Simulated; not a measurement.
# Scatterers in a linear Li chain, part 2 of 5

Wanted: T(E), conductance and thermopower of the chain with each of a few defects.

DFT RPBE, plane waves, PAW; relaxation of a chain's period (the session's first sound run).

So far. Step 2 (Relaxation of atoms and period): The cell's length comes to 3.029 Å with no moment. That is +27 % against the start, more than a small adjustment.

## Step 3: The wire at its relaxed period

This step: DFT RPBE, plane waves, PAW; channels and complex bands of a perfect chain.

At the relaxed period the Bloch states of the perfect chain are found at each energy: those that move forward count the open channels, and those that decay describe how a disturbance dies away inside the wire itself. An energy step of 0.035 eV is under the 0.039 eV that the program asks for its thermal average at 300 K.

input.yaml

```yaml
crystal:
  lattice:
    - [7.5, 0.0, 0.0]
    - [0.0, 7.5, 0.0]
    - [0.0, 0.0, 3.0288155704]
  atoms:
    - { symbol: Li, position: [0.5, 0.5, 0.0] }
kpoints:
  mp_grid: { grid: [1, 1, 27] }
scf:
  occupations: { method: fermi_dirac, width: 0.05 }
hamiltonian:
  xc: rpbe
output:
  transmission:
    e_range: [-2, 2]
    de: 0.035
    kmesh: [1, 1]
    reduced_basis: true
    leads: [[0, 0]]
```

Started as:

```bash
dft run input.yaml --threads 4 --pin off --max-ram 8192MiB --backend cpu --events-out ev --progress --plain --runs-dir out
```

Numbers of over 12 decimals in the logs are rounded to 6 here.

Log:

```text
[...]
Crystal: 1 atoms, lattice volume = 170.371 Å³
Basis set: ecut = 420 eV, 3339 PW (Γ)
Bands: 6, of which v1, the nominal top of the filled ones, is band 2 counted from 1 (1 counted from 0)
Symmetry: 16 space group operations
[...]
k-points: 14 of 27
[...]
SCF iter   1: F=—  HF=-204.558726 eV  |F-HF|=—  |Δ(HF+E_count)|=         —  Δρ=7.69e-4  dr2=6.85e-3  ethr=1.77e-3  ⟨swp⟩=4.7  Hψ=685  notcnv=0
[...]
SCF iter   6: F=-204.551044 eV  HF=-204.551044 eV  |F-HF|=4.69e-9  |Δ(HF+E_count)|=   2.30e-7  Δρ=4.91e-7  dr2=7.96e-10  ethr=7.46e-10  ⟨swp⟩=1.5  Hψ=294  notcnv=0
SCF 1 converged in 6 iterations: F = -204.551044 eV  dr2 = 7.96e-10
[...]
transmission: 4 of 24 steps passed
transmission: 8 of 24 steps passed
[...]
transmission: 24 of 24 steps passed
SCF converged after 6 iterations
Free energy (F): -204.551044 eV
[...]
Internal energy: -204.545168 eV  (E = F + TS)
E sigma→0 (E₀):  -204.548106 eV
Entropy (-TS):   -0.005876 eV (-5.876 meV/atom)
Fermi energy:    -2.750242 eV
[...]
--- Band table (eV; the first three rows and the last of 14) ---
[...]
--- Transmission ---
  basis      : 497 plane waves across, 4 finite elements along
  points     : 1, standing for a mesh of 1 x 1
  filling    : by the input's occupations and mesh, since the crystals that have channels conduct as metals do. If one of these is a semiconductor, that mesh has misplaced its level
  energies   : 115 from -2.000000 to 1.990000 eV about the Fermi level, 0.035000 eV apart; the leads are filled to 0.000000 eV, and channels, transmission and decay are at -0.005000 eV
  crystal 0  : Li1, at the sites [0, 0], period 3.0288 Å: whole cells are its period
    offset         : up to 0.0000 Å between an atom of the period and one for which it stands
    filled         : 8.0 meV over the level at which it is neutral
    channels       : 1.000000e0 a spin
    conductance    : 1.3774e14 S/m² at 300 K; may be off by some 0.0 % by where its bands' edges are placed, 0.0 % from the distance to neutral
```

Elapsed: 3.3 s, on 4 threads of AMD EPYC 9R14 (Zen 4), shared host; peak memory 0.43 GiB; 11 s of CPU time.

This step gave:

- energy at zero smearing: -204.5481 eV
- channels at the energy nearest the Fermi level, one spin: 1
- conductance of the lead as this run defines it: 1.0000 G₀
- band gap: 0 eV

The open channels of the lead, one spin by energy, zero at the Fermi level:

```
energy (eV)  open channels of the lead, one spin
     -0.810                                    0
     -0.705                                    1
     -0.600                                    1
     -0.495                                    1
     -0.390                                    1
     -0.285                                    1
     -0.215                                    1
     -0.110                                    1
     -0.005                                    1
      0.100                                    1
      0.205                                    1
      0.310                                    1
      0.415                                    1
      0.485                                    1
      0.590                                    1
      0.695                                    1
      0.800                                    1
      0.905                                    1
      1.010                                    1
      1.115                                    1
      1.185                                    1
      1.290                                    1
      1.395                                    0
      1.500                                    0
      1.605                                    0
      1.710                                    0
      1.815                                    2
      1.885                                    2
```

The slowest values at each energy, most degenerate partners merged, listed up to 1.5 1/Å. Table of Im kz of the slowest decaying states by energy, zero at the Fermi level:

```
energy (eV)  decay 1 (Å⁻¹)  decay 2 (Å⁻¹)  decay 3 (Å⁻¹)  decay 4 (Å⁻¹)
    -2.0000          0.641           1.00           1.25           1.26
    -1.7550          0.576          0.970           1.22           1.23
    -1.5100          0.501          0.936           1.20           1.20
    -1.2650          0.412          0.900           1.17           1.17
    -0.9850          0.275          0.858           1.13           1.14
    -0.7400          0.819           1.10           1.11           1.31
    -0.4950          0.779           1.07           1.08           1.29
    -0.2500          0.736           1.03           1.05           1.26
    -0.0050          0.690          0.999           1.02           1.24
     0.2400          0.641          0.963          0.987           1.21
     0.4850          0.589          0.924          0.953           1.18
     0.7650          0.522          0.878          0.914           1.15
     1.0100          0.455          0.836          0.878           1.12
     1.2550          0.376          0.791          0.841           1.10
     1.5000         0.0960          0.276          0.743          0.802
     1.7450          0.103          0.158          0.692          0.760
```

By hand: the program gives 1.3774 × 10^14 S/m² over the cell's cross-section of 56.25 Å² = 5.625 × 10^-19 m², so one cell conducts 7.748 × 10^-5 S. Divided by G0 = 2e²/h = 7.748 × 10^-5 S this is 1.000 G0, a resistance of 12.9 kΩ.

At the computed energy nearest the Fermi level there are 1 channel a spin, and the thermal average gives 1.000 G₀.

## Step 4: Relaxing the junction

This step: DFT RPBE, plane waves, PAW; relaxation of a junction in a chain, ends held.

System of this step: linear Li chain, HH set into the chain. The cell holds 15 atoms: 13 Li and 2 H. Its edges and angles: a = 7.500 Å, b = 7.500 Å, c = 40.865 Å, α = 90.0°, β = 90.0°, γ = 90.0°. Regions: held atoms, 7 atoms (7 Li); free atoms, 8 atoms (6 Li and 2 H). Vacuum lies along a and b. The structure's axis is c.

8 atoms at the defect are free to relax, while 7 stay where the perfect chain has them, so that the ends still repeat as a lead.

input.yaml

```yaml
crystal:
  lattice:
    - [7.5, 0.0, 0.0]
    - [0.0, 7.5, 0.0]
    - [0.0, 0.0, 40.8648024153]
  atoms:
    - { symbol: Li, position: [0.5, 0.5, 0.0] }
    - { symbol: Li, position: [0.5, 0.5, 0.074117955] }
    - { symbol: Li, position: [0.5, 0.5, 0.148235909] }
    - { symbol: Li, position: [0.5, 0.5, 0.222353864] }
    - { symbol: Li, position: [0.5, 0.5, 0.296471818] }
    - { symbol: Li, position: [0.5, 0.5, 0.370589773] }
    - { symbol: Li, position: [0.5, 0.5, 0.444707728] }
    - { symbol: Li, position: [0.5, 0.5, 0.555292272] }
    - { symbol: Li, position: [0.5, 0.5, 0.629410227] }
    - { symbol: Li, position: [0.5, 0.5, 0.703528182] }
    - { symbol: Li, position: [0.5, 0.5, 0.777646136] }
    - { symbol: Li, position: [0.5, 0.5, 0.851764091] }
    - { symbol: Li, position: [0.5, 0.5, 0.925882045] }
    - { symbol: H, position: [0.5, 0.5, 0.481671078] }
    - { symbol: H, position: [0.5, 0.5, 0.502471374] }
kpoints:
  mp_grid: { grid: [1, 1, 2] }
scf:
  occupations: { method: fermi_dirac, width: 0.05 }
hamiltonian:
  xc: rpbe
relax:
  constraints: [{ sites: [0, 1, 2, 3, 10, 11, 12] }]
  f_tol: 0.03
  max_steps: 40
```

Log:

```text
[...]
Crystal: 15 atoms, lattice volume = 2298.645 Å³
Basis set: ecut = 420 eV, 44937 PW (Γ), exchange–correlation on 108×108×576 points (8 copies of the dense FFT grid, shifted against one another)
Bands: 36, of which v1, the nominal top of the filled ones, is band 21 counted from 1 (20 counted from 0)
Symmetry: 8 space group operations
[...]
k-points: 2
[...]
SCF iter   1: F=—  HF=-2690.820448 eV  |F-HF|=—  |Δ(HF+E_count)|=         —  Δρ=2.71e-3  dr2=7.53e0  ethr=1.77e-3  ⟨swp⟩=19.5  Hψ=556  notcnv=0  defer=1
[...]
SCF iter   8: F=-2690.320165 eV  HF=-2690.320167 eV  |F-HF|=1.60e-6  |Δ(HF+E_count)|=   1.52e-5  Δρ=9.17e-6  dr2=8.10e-6  ethr=5.49e-8  ⟨swp⟩=5.0  Hψ=180  notcnv=0
SCF 1 converged in 8 iterations: F = -2690.320165 eV  dr2 = 8.10e-6
[...]
relax step   1: F+E_penalty+E_count = -2690.32016528 eV  Δ(F+E_penalty+E_count) = +0.000e0 eV  max|allowed force component| = 2.619e0 eV/Å  Δτ_max = 0.0000 Å  (8 SCF iters, dr2 threshold 2.25e-5 eV, accepted)
[...]
SCF iter   5: F=-2690.585378 eV  HF=-2690.585393 eV  |F-HF|=1.46e-5  |Δ(HF+E_count)|=   9.86e-5  Δρ=1.52e-5  dr2=4.03e-5  ethr=2.44e-7  ⟨swp⟩=3.0  Hψ=245  notcnv=0
SCF 2 converged in 5 iterations: F = -2690.585378 eV  dr2 = 4.03e-5
relax step   2: F+E_penalty+E_count = -2690.58537839 eV  Δ(F+E_penalty+E_count) = -2.652e-1 eV  max|allowed force component| = 1.251e0 eV/Å  Δτ_max = 0.1075 Å  (5 SCF iters, dr2 threshold 1.00e-4 eV, accepted)
[...]
SCF iter   1: F=—  HF=-2690.746307 eV  |F-HF|=—  |Δ(HF+E_count)|=         —  Δρ=1.11e-3  dr2=1.35e-1  ethr=6.38e-4  ⟨swp⟩=2.5  Hψ=323  notcnv=0  defer=3
eigensolver tolerance schedule: the retry pair's looser diagonalisation over-reported the residual by 0.93 of it (diagonalisation noise at 0.32 of the residual, at the tolerance the schedule requests for it); recorded, not acted on — ethr = c·dr2/N_el stays at c = 1.0e-1
[...]
SCF iter   2: F=—  HF=-2690.730196 eV  |F-HF|=—  |Δ(HF+E_count)|=   1.61e-2  Δρ=3.09e-4  dr2=7.18e-3  ethr=3.30e-4  ⟨swp⟩=5.5  Hψ=134  notcnv=0  defer=3
[...]
SCF iter   5: F=-2690.733742 eV  HF=-2690.733731 eV  |F-HF|=1.09e-5  |Δ(HF+E_count)|=   7.84e-5  Δρ=1.79e-5  dr2=2.22e-5  ethr=2.39e-7  ⟨swp⟩=3.0  Hψ=230  notcnv=0
SCF 3 converged in 5 iterations: F = -2690.733742 eV  dr2 = 2.22e-5
[...]
relax step   3: F+E_penalty+E_count = -2690.73374197 eV  Δ(F+E_penalty+E_count) = -1.484e-1 eV  max|allowed force component| = 7.683e-1 eV/Å  Δτ_max = 0.2000 Å  (5 SCF iters, dr2 threshold 9.78e-5 eV, accepted)
[...]
relax step   4: F+E_penalty+E_count = -2690.78240805 eV  Δ(F+E_penalty+E_count) = -4.867e-2 eV  max|allowed force component| = 3.245e-1 eV/Å  Δτ_max = 0.1294 Å  (5 SCF iters, dr2 threshold 1.00e-4 eV, accepted)
[...]
relax step   5: F+E_penalty+E_count = -2690.79241533 eV  Δ(F+E_penalty+E_count) = -1.001e-2 eV  max|allowed force component| = 1.157e-1 eV/Å  Δτ_max = 0.0538 Å  (5 SCF iters, dr2 threshold 1.88e-5 eV, accepted)
[...]
relax step   6: F+E_penalty+E_count = -2690.80075217 eV  Δ(F+E_penalty+E_count) = -8.337e-3 eV  max|allowed force component| = 6.273e-2 eV/Å  Δτ_max = 0.1229 Å  (6 SCF iters, dr2 threshold 1.70e-6 eV, accepted)
[...]
relax step   7: F+E_penalty+E_count = -2690.80149433 eV  Δ(F+E_penalty+E_count) = -7.422e-4 eV  max|allowed force component| = 1.171e-2 eV/Å  Δτ_max = 0.0386 Å  (6 SCF iters, accepted)
SCF iter   1: F=—  HF=-2690.803482 eV  |F-HF|=—  |Δ(HF+E_count)|=         —  Δρ=6.87e-4  dr2=7.44e-3  ethr=2.12e-4  ⟨swp⟩=3.0  Hψ=154  notcnv=0  defer=1
[...]
SCF iter   6: F=-2690.801691 eV  HF=-2690.801691 eV  |F-HF|=1.59e-10  |Δ(HF+E_count)|=   2.20e-7  Δρ=8.08e-7  dr2=8.08e-8  ethr=2.44e-10  ⟨swp⟩=3.5  Hψ=224  notcnv=0
SCF 8 converged in 6 iterations: F = -2690.801691 eV  dr2 = 8.08e-8
relax step   8: F+E_penalty+E_count = -2690.80169116 eV  Δ(F+E_penalty+E_count) = -1.968e-4 eV  max|allowed force component| = 5.595e-3 eV/Å  Δτ_max = 0.0321 Å  (6 SCF iters, accepted)
SCF converged after 6 iterations
Free energy (F): -2690.801691 eV
[...]
Internal energy: -2690.722144 eV  (E = F + TS)
E sigma→0 (E₀):  -2690.761917 eV
Entropy (-TS):   -0.079548 eV (-5.303 meV/atom)
Fermi energy:    -2.682305 eV
[...]
--- Forces (eV/Å), atoms counted from 1 ---
  atom   1  Li    -0.00000000     0.00000000     0.00000042
  atom   2  Li     0.00000000     0.00000000     0.01402478
  atom   3  Li    -0.00000000     0.00000000    -0.03390629
  atom   4  Li     0.00000000     0.00000000    -0.07629468
  atom   5  Li     0.00000000     0.00000000     0.00057413
  atom   6  Li     0.00000000     0.00000000     0.00186865
  atom   7  Li    -0.00000000     0.00000000    -0.00000973
  atom   8  Li     0.00000000     0.00000000     0.00180201
  atom   9  Li     0.00000000     0.00000000     0.00137196
  atom  10  Li     0.00000000     0.00000000    -0.00105853
  atom  11  Li     0.00000000     0.00000000     0.07219021
  atom  12  Li    -0.00000000     0.00000000     0.03377388
  atom  13  Li     0.00000000     0.00000000    -0.01399934
  atom  14  H     -0.00000000     0.00000000     0.00513886
  atom  15  H      0.00000000     0.00000000    -0.00559482
  max |Σ_I F_I| component: 1.19e-4 eV/Å
--- Relaxed structure (8 steps of the walk, 8 accepted, 0 SCFs on fresh bases) ---
  F+E_penalty+E_count = -2690.80169116 eV   max|allowed force component| = 5.595e-3 eV/Å
  atoms:
    - { symbol: Li, position: [0.5, 0.5, 0.0] }
    - { symbol: Li, position: [0.5, 0.5, 0.074118] }
    - { symbol: Li, position: [0.5, 0.5, 0.148236] }
    - { symbol: Li, position: [0.5, 0.5, 0.222354] }
    - { symbol: Li, position: [0.5, 0.5, 0.292512] }
    - { symbol: Li, position: [0.5, 0.5, 0.365464] }
    - { symbol: Li, position: [0.5, 0.5, 0.433691] }
    - { symbol: Li, position: [0.5, 0.5, 0.566024] }
    - { symbol: Li, position: [0.5, 0.5, 0.634276] }
    - { symbol: Li, position: [0.5, 0.5, 0.707385] }
    - { symbol: Li, position: [0.5, 0.5, 0.777646] }
    - { symbol: Li, position: [0.5, 0.5, 0.851764] }
    - { symbol: Li, position: [0.5, 0.5, 0.925882] }
    - { symbol: H, position: [0.5, 0.5, 0.490517] }
    - { symbol: H, position: [0.5, 0.5, 0.509227] }
```

Elapsed: 19 s, on 4 threads; peak memory 1.6 GiB.

The steps of the relaxation:

```
step  energy less that of the first step (eV)  largest force component (eV/Å)
   1                                   0.0000                          2.6192
   2                                  -0.2652                          1.2512
   3                                  -0.4136                          0.7683
   4                                  -0.4622                          0.3245
   5                                  -0.4722                          0.1157
   6                                  -0.4806                          0.0627
   7                                  -0.4813                          0.0117
   8                                  -0.4815                          0.0056
```

Forces are held to the 8 operations that the run works with; a distortion that breaks them can't arise in this run.

The atoms that moved most (Å):

```
atom     dx     dy      dz  length
 Li7  0.000  0.000  -0.450   0.450
 Li8  0.000  0.000   0.439   0.439
 H14  0.000  0.000   0.361   0.361
 H15  0.000  0.000   0.276   0.276
 Li6  0.000  0.000  -0.209   0.209
 Li9  0.000  0.000   0.199   0.199
 Li5  0.000  0.000  -0.162   0.162
Li10  0.000  0.000   0.158   0.158
```

Numbers from this step:

```
energy at zero smearing : -2690.7619 eV
```

The largest force component on a free atom ends at 0.006 eV/Å, under the limit of 0.03. The first H ends nearest to H at 0.76 Å. 1 atom of the wire itself, hydrogen apart, moved by over 0.45 Å, up to 0.45 Å.

(Continued in part 3 of 5.)

[Logs are printed without paths, hosts, clocks, repeated set-up lines and the standing remarks that a program may print on its own settings, such as how far it seeks lower states.]

[Hosts, paths, dates, database ids (printed as entryN), source tags and the programs' standing remarks are cut or masked in the printed files.]
